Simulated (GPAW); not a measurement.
## 1T-PtTe2 monolayer: simulated STM images

Wanted: filled- and empty-state images of 1T-PtTe2 monolayer, with its work function.

Calculated with GPAW 26.7.0; GPAW, PAW setups; layer in a repeated cell with vacuum, relaxation of atoms and in-plane cell, in the first sound run; inputs show where later runs differ.

Report form: the programs' logs are mostly left out.

## 1. The starting structure

The cell holds 3 atoms: 2 Te and 1 Pt. Its edges and angles: a = 4.020 Å, b = 4.020 Å, c = 18.448 Å, α = 90.0°, β = 90.0°, γ = 120.0°. Vacuum lies along c.

As a file:

```cif
data_structure
_symmetry_space_group_name_H-M 'P 1'
_symmetry_Int_Tables_number 1
_cell_length_a 4.0200
_cell_length_b 4.0200
_cell_length_c 18.4483
_cell_angle_alpha 90.000
_cell_angle_beta 90.000
_cell_angle_gamma 120.000
_cell_volume 258.19
loop_
_atom_site_label
_atom_site_type_symbol
_atom_site_fract_x
_atom_site_fract_y
_atom_site_fract_z
_atom_site_occupancy
Te1 Te 0.66667 0.33333 0.43364 1
Pt2 Pt 0.00000 0.00000 0.50000 1
Te3 Te 0.33333 0.66667 0.56636 1
```

## 2. Relaxation

The atoms are relaxed first, since the surface dipole, and with it the work function, follows the positions of the outer layers.

File run.py:

```python
import json
import numpy as np
from ase import Atoms
from ase.filters import FrechetCellFilter
from ase.optimize import BFGS
from gpaw import GPAW, PW

slab = Atoms(
    ['Te', 'Pt', 'Te'],
    positions=[
        [2.01000, 1.16047, 8.00000],
        [0.00000, 0.00000, 9.22416],
        [-0.00000, 2.32095, 10.44833]],
    cell=[[4.02, 0.0, 0.0], [-2.01, 3.48142, 0.0], [0.0, 0.0, 18.4483]],
    pbc=[True, True, True])

slab.calc = GPAW(mode=PW(600), xc='PBE', kpts={'size': (9, 9, 1), 'gamma': True},
                 occupations={'name': 'fermi-dirac', 'width': 0.05}, nbands='160%',
                 convergence={'density': 1e-05}, maxiter=200,
                 symmetry={'tolerance': 1e-3}, txt='slab.txt')
result = {}
# The in-plane cell is free; stress needs a cell that repeats along all three vectors
path = []
opt = BFGS(FrechetCellFilter(slab, mask=[1, 1, 0, 0, 0, 1]), maxstep=0.2)
opt.attach(lambda: path.append((slab.get_potential_energy(), slab.positions.tolist(), slab.get_forces().tolist())))
result['relaxed'] = bool(opt.run(fmax=0.02, steps=45))
result['path'] = path
result['cell'] = slab.cell.tolist()
print('in-plane lattice', slab.cell.cellpar().round(4)[[0, 1, 5]])
energy = slab.get_potential_energy()
fermi = slab.calc.get_fermi_level()
v = slab.calc.get_electrostatic_potential().mean((0, 1)) - fermi
n = slab.calc.get_pseudo_density().mean((0, 1))
L = slab.cell[2, 2]
z = np.arange(len(v)) * L / len(v)
low, high = slab.positions[:, 2].min(), slab.positions[:, 2].max()
below, above = np.interp([low - 5.8, high + 5.8], z, v)
slopes = [np.interp(x, z, np.gradient(v, z)) for x in (low - 5.8, high + 5.8)]
eps = np.array([[slab.calc.get_eigenvalues(k, s) for k in range(len(slab.calc.get_ibz_k_points()))]
                for s in range(slab.calc.get_number_of_spins())]) - fermi
top, bottom = eps[eps < 0].max(), eps[eps > 0].min()
dipole = slab.get_dipole_moment()[2]
print(f'energy {energy:.4f} eV, Fermi level {fermi:.4f} eV, dipole {dipole:.5f} e A')
print(f'potential 5.8 A off the faces, from the Fermi level: lower {below:.4f} eV, upper {above:.4f} eV')
print(f'slope of the potential there: lower {slopes[0]:.5f}, upper {slopes[1]:.5f} eV/A')
print(f'nearest levels on the mesh: {top:.4f} and {bottom:.4f} eV')
print('magnetic moment', round(slab.get_magnetic_moment(), 3))
result.update(energy=energy, fermi=fermi, dipole=dipole, below=below, above=above, slopes=slopes, edges=[top, bottom],
              z=z.tolist(), v=v.tolist(), n=n.tolist(), positions=slab.positions.tolist(),
              forces=slab.get_forces(apply_constraint=False).tolist(), moments=slab.get_magnetic_moments().tolist())
json.dump(result, open('result.json', 'w'))
```

Launch:

```bash
$ OMP_NUM_THREADS=1 OPENBLAS_NUM_THREADS=1 python run.py
```

Wall time 6.3 min (1 thread of Arm Neoverse V2, shared host); peak memory 0.38 GiB.

Numbers from this step:

| Item | Value |
| --- | --- |
| dipole along the normal | -1.85e-4 e·Å |
| levels nearest the Fermi level on the mesh | -0.3348, 0.3947 eV from the Fermi level |

Table of electrostatic potential energy of an electron (without an applied field's), less the Fermi level, planar mean by z:

z (Å), electrostatic potential energy of an electron (without an applied field's), less the Fermi level, planar mean (eV) and a bar from the least value:
```
      0.0        4.4 ##############################
      0.5        4.4 ##############################
      1.0        4.4 ##############################
      1.5        4.4 ##############################
      2.0        4.4 ##############################
      2.5        4.4 ##############################
      3.0        4.4 ##############################
      3.5        4.4 ##############################
      4.0        4.4 ##############################
      4.5        4.4 ##############################
      5.0        4.4 ##############################
      5.5        4.3 ##############################
      6.0        4.1 #############################
      6.5        3.1 ############################
      7.0       -0.5 ######################
      7.5      -10.6 #######
      8.0      -14.9 #
      8.5       -7.7 ############
      9.0      -11.4 ######
      9.5      -10.8 #######
     10.0       -8.0 ###########
     10.5      -15.4 
     11.0       -9.3 #########
     11.5        0.1 #######################
     12.0        3.3 ############################
     12.5        4.1 ##############################
     13.0        4.4 ##############################
     13.5        4.4 ##############################
     14.0        4.4 ##############################
     14.5        4.4 ##############################
     15.0        4.4 ##############################
     15.5        4.4 ##############################
     16.0        4.4 ##############################
     16.5        4.4 ##############################
     17.0        4.4 ##############################
     17.5        4.4 ##############################
     18.0        4.4 ##############################
```

Table of pseudo valence density, planar mean by z:

```
z (Å)  pseudo valence density, planar mean (e/Å³)
 0.00                                           0
 0.53                                           0
 1.05                                           0
 1.41                                           0
 1.93                                           0
 2.46                                           0
 2.99                                      6.4e-6
 3.51                                      2.1e-5
 3.87                                      5.1e-5
 4.39                                      2.0e-4
 4.92                                      7.7e-4
 5.45                                     0.00311
 5.97                                      0.0129
 6.50                                      0.0522
 6.85                                       0.122
 7.38                                       0.233
 7.91                                       0.125
 8.43                                       0.423
 8.96                                       0.951
 9.31                                        1.20
 9.84                                       0.499
10.37                                       0.233
10.89                                       0.182
11.42                                       0.173
11.77                                      0.0808
12.30                                      0.0207
12.83                                     0.00498
13.35                                     0.00123
13.88                                      3.1e-4
14.41                                      8.2e-5
14.76                                      3.4e-5
15.29                                      8.2e-6
15.81                                      3.0e-6
16.34                                           0
16.87                                           0
17.22                                           0
17.75                                           0
18.27                                           0
```

The relaxation lowered the energy of the cell by 0.299 eV (energies extrapolated to zero smearing; the optimiser's log prints free energies). The largest force left on a free atom is 0.0070 eV/Å.

## 3. The slab's potential

With the geometry fixed, the planar mean of the potential gives the vacuum level on each side.

This step: GPAW, PAW setups; slab in vacuum (GPAW 26.7.0).

The cell differs from the one that the last finished run ended in (c 18.448 → 18.778 Å).

File run.py:

```python
import json
import numpy as np
from ase import Atoms
from ase.dft.stm import STM
from gpaw import GPAW, PW

slab = Atoms(
    ['Te', 'Pt', 'Te'],
    positions=[
        [2.00688, 1.15867, 8.00000],
        [-0.00000, -0.00000, 9.38908],
        [0.00000, 2.31734, 10.77817]],
    cell=[[4.01375, 0.0, 0.0], [-2.00688, 3.47601, 0.0], [0.0, 0.0, 18.7782]],
    pbc=[True, True, False])

slab.calc = GPAW(mode=PW(400), xc='PBE', kpts={'size': (9, 9, 1), 'gamma': True},
                 occupations={'name': 'fermi-dirac', 'width': 0.05}, nbands='160%',
                 convergence={'density': 1e-05}, maxiter=200,
                 poissonsolver={'dipolelayer': 'xy'},
                 symmetry={'tolerance': 1e-3}, txt='slab.txt')
result = {}
energy = slab.get_potential_energy()
fermi = slab.calc.get_fermi_level()
v = slab.calc.get_electrostatic_potential().mean((0, 1)) - fermi
n = slab.calc.get_pseudo_density().mean((0, 1))
L = slab.cell[2, 2]
z = np.arange(len(v)) * L / len(v)
low, high = slab.positions[:, 2].min(), slab.positions[:, 2].max()
below, above = np.interp([low - 5.8, high + 5.8], z, v)
slopes = [np.interp(x, z, np.gradient(v, z)) for x in (low - 5.8, high + 5.8)]
eps = np.array([[slab.calc.get_eigenvalues(k, s) for k in range(len(slab.calc.get_ibz_k_points()))]
                for s in range(slab.calc.get_number_of_spins())]) - fermi
top, bottom = eps[eps < 0].max(), eps[eps > 0].min()
dipole = slab.get_dipole_moment()[2]
print(f'energy {energy:.4f} eV, Fermi level {fermi:.4f} eV, dipole {dipole:.5f} e A')
print(f'potential 5.8 A off the faces, from the Fermi level: lower {below:.4f} eV, upper {above:.4f} eV')
print(f'slope of the potential there: lower {slopes[0]:.5f}, upper {slopes[1]:.5f} eV/A')
print(f'nearest levels on the mesh: {top:.4f} and {bottom:.4f} eV')
print('magnetic moment', round(slab.get_magnetic_moment(), 3))
result.update(energy=energy, fermi=fermi, dipole=dipole, below=below, above=above, slopes=slopes, edges=[top, bottom],
              z=z.tolist(), v=v.tolist(), n=n.tolist(), positions=slab.positions.tolist(),
              forces=slab.get_forces(apply_constraint=False).tolist(), moments=slab.get_magnetic_moments().tolist())

# Images need the states of the whole zone, up to time reversal
slab.calc = slab.calc.fixed_density(symmetry={'point_group': False}, txt='states.txt', nbands='250%',
                                    convergence={'bands': 'CBM+1.8'})
stm = STM(slab)
result['stm'] = []
for bias in [-2.0, -1.0, 1.5]:
    height = high + 4.0
    current = stm.get_averaged_current(bias, height)
    x, y, h = stm.scan(bias, current)
    i, f = divmod(height / L * stm.ldos.shape[2], 1)
    I = abs((1 - f) * stm.ldos[:, :, int(i)] + f * stm.ldos[:, :, int(i) + 1])
    print(f'bias {bias} V: mean current at 4.0 A {current:.4e}, corrugation {np.ptp(h):.4f} A')
    result['stm'].append(dict(bias=bias, current=current, h=(h - high).tolist(), I=I.tolist()))
json.dump(result, open('result.json', 'w'))
```

It took 1.7 min on 1 thread; peak memory 0.39 GiB.

Numbers from this step:

```yaml
dipole_along_the_normal: -9.46e-4 e·Å
levels_nearest_the_fermi_level_on_the_mesh: -0.3347, 0.3947 eV from the Fermi level
upper_work_function: 4.439 eV
lower_work_function: 4.434 eV
corrugation_minus_2: 0.3196 Å
corrugation_minus_1: 0.2403 Å
corrugation_1p5: 0.2633 Å
upper_ionisation_energy: 4.773 eV
```

The electrostatic potential energy of an electron (without an applied field's), less the Fermi level, planar mean by z:

```
z (Å)  electrostatic potential energy of an electron (without an applied field's), less the Fermi level, planar mean (eV)
    0                                                                                                                4.44
    1                                                                                                                4.43
    2                                                                                                                4.43
    3                                                                                                                4.43
    4                                                                                                                4.43
    5                                                                                                                4.42
    6                                                                                                                4.20
    7                                                                                                                1.18
    8                                                                                                               -15.8
    9                                                                                                               -9.39
   10                                                                                                               -7.60
   11                                                                                                               -13.2
   12                                                                                                                2.63
   13                                                                                                                4.31
   14                                                                                                                4.43
   15                                                                                                                4.44
   16                                                                                                                4.44
   17                                                                                                                4.44
   18                                                                                                                4.44
```

The pseudo valence density, planar mean by z:

z (Å), pseudo valence density, planar mean (e/Å³) and a bar from the least value:
```
     0.00       0.00 
     0.63       0.00 
     1.25       0.00 
     1.88       0.00 
     2.50       0.00 
     3.13       0.00 
     3.76       0.00 
     4.38       0.00 
     5.22       0.00 
     5.84       0.01 
     6.47       0.03 #
     7.09       0.14 ####
     7.72       0.18 #####
     8.35       0.30 #########
     8.97       0.70 ####################
     9.60       1.04 ##############################
    10.22       0.41 ############
    10.85       0.11 ###
    11.48       0.21 ######
    12.10       0.05 ##
    12.73       0.01 
    13.35       0.00 
    14.19       0.00 
    14.81       0.00 
    15.44       0.00 
    16.07       0.00 
    16.69       0.00 
    17.32       0.00 
    17.94       0.00 
    18.57       0.00
```

Tip height over the top atom over a1 and a2. Sample bias -2 V, constant current at the mean current 4.0 Å over the top atom.

Ten even steps from '0' (3.83 Å) to '9' (4.15 Å):
```
00134556666665543100
11345667777766543110
23456788888876543211
34567889998876543212
45678999999876543223
45688999998865433233
56789999998765433334
56789999987655433345
66789999876654333345
66788988766544333445
66788887665443333445
56677766554433233445
55666655544332233445
45555544433322233344
44444433333333333333
33333333333333333333
21122223334444333222
10111233444444433211
00012334555555433210
00123445566655443210
```
Columns: a1 from 0 to 0.95; rows upwards: a2 from 0 to 0.95.

Local density of states summed over the bias window over a1 and a2. Sample bias -2 V, constant height 4.0 Å over the top atom.

Ten even steps from '_' (1.48 × 1e-5 arbitrary) to '@' (2.93 × 1e-5 arbitrary):
```
______..::--==++++++++++++==--::..______
____..::--==++**######**++==--::..______
__..::--++**####%%%%####**++--::..______
..::--++**##%%@@@@@@%%##**++--::..______
::--==**##%%@@@@@@@@%%##**==--::........
--==++##%%@@@@@@@@@@%%##++==--::......::
==++**##@@@@@@@@@@@@##**++==::::....::::
==++##%%@@@@@@@@@@%%##++==--::......::--
==++##%%@@@@@@@@%%##++==--::::....::::--
==++####%%%%%%####++==----::......::----
==++**########**++==----::........::----
==++++******++++==----::..........::----
======++++======--::::............::::--
--------------::::::..............::::::
::::::::::::::::....................::::
........................................
__________........::::::::::::........__
__________....::::::------::::::....____
__________..::::------------::::..______
________..::--==============--::..______
```
Columns: a1 from 0 to 0.95; rows upwards: a2 from 0 to 0.95.

Tip height over the top atom over a1 and a2. Sample bias -1 V, constant current at the mean current 4.0 Å over the top atom.

Ten even steps from '_' (3.89 Å) to '@' (4.13 Å):
```
____..::--==++++********++++==--::..____
__..::--==++**##########**++==--::..____
..::--==++**##%%%%%%%%##**++==--::..____
::--==++**##%%@@@@@@%%##**++==--::......
--==++**##%%@@@@@@@@%%##**++==--::....::
==++**##%%@@@@@@@@@@%%##**++==--::::::--
==++##%%@@@@@@@@@@@@%%##++==--::::::::--
++**##%%@@@@@@@@@@%%##**++==--::::::--==
++**##%%@@@@@@@@%%##**++==--::::::::--==
++**##%%%%%%%%%%##**++==----::::::----==
++**############**++====--::::::::--====
++++**********++++==----::::..::::----==
==++++++++++++====----::::....::::----==
==============----::::::......::::::----
--------------::::::::::::::::::::::::--
::::::::::::::::::::::::::::::::::::::::
............::::::::--------::::::::....
________....::::------==------::::....__
________..::----============----::..____
______..::--====++++++++++====--::..____
```
Columns: a1 from 0 to 0.95; rows upwards: a2 from 0 to 0.95.

Local density of states summed over the bias window over a1 and a2. Sample bias -1 V, constant height 4.0 Å over the top atom.

Ten even steps from '_' (1.16 × 1e-5 arbitrary) to '@' (1.95 × 1e-5 arbitrary):
```
______..::--==++++++++++++==--::..______
____..::--==++**********++==--::..______
__..::--==**####%%%%####**==--::..______
..::--==**##%%@@@@@@%%##**==--::..______
::--==**##%%@@@@@@@@%%##**==--::..____..
--==++##%%@@@@@@@@@@%%##++==--::......::
--++**##@@@@@@@@@@@@##**++--::........::
==++**%%@@@@@@@@@@%%**++==--::......::--
==++**%%@@@@@@@@%%**++==--::........::--
==++**##%%%%%%##**++==--::..........::--
==++**########**++==--::::........::::--
==++++******++++==--::::..........::::--
--============----::................::--
--------------::::..................::::
::::::::::::::........................::
........................................
____________..........::::..........____
____________....::::::::::::::....______
__________..::::------------::::..______
________..::----==========----::..______
```
Columns: a1 from 0 to 0.95; rows upwards: a2 from 0 to 0.95.

[end of part 1 of 2]

[Logs are printed without paths, hosts, clocks, repeated set-up lines and the standing remarks that a program may print on its own settings, such as how far it seeks lower states.]

[Hosts, paths, dates, database ids (printed as entryN), source tags and the programs' standing remarks are cut or masked in the printed files.]
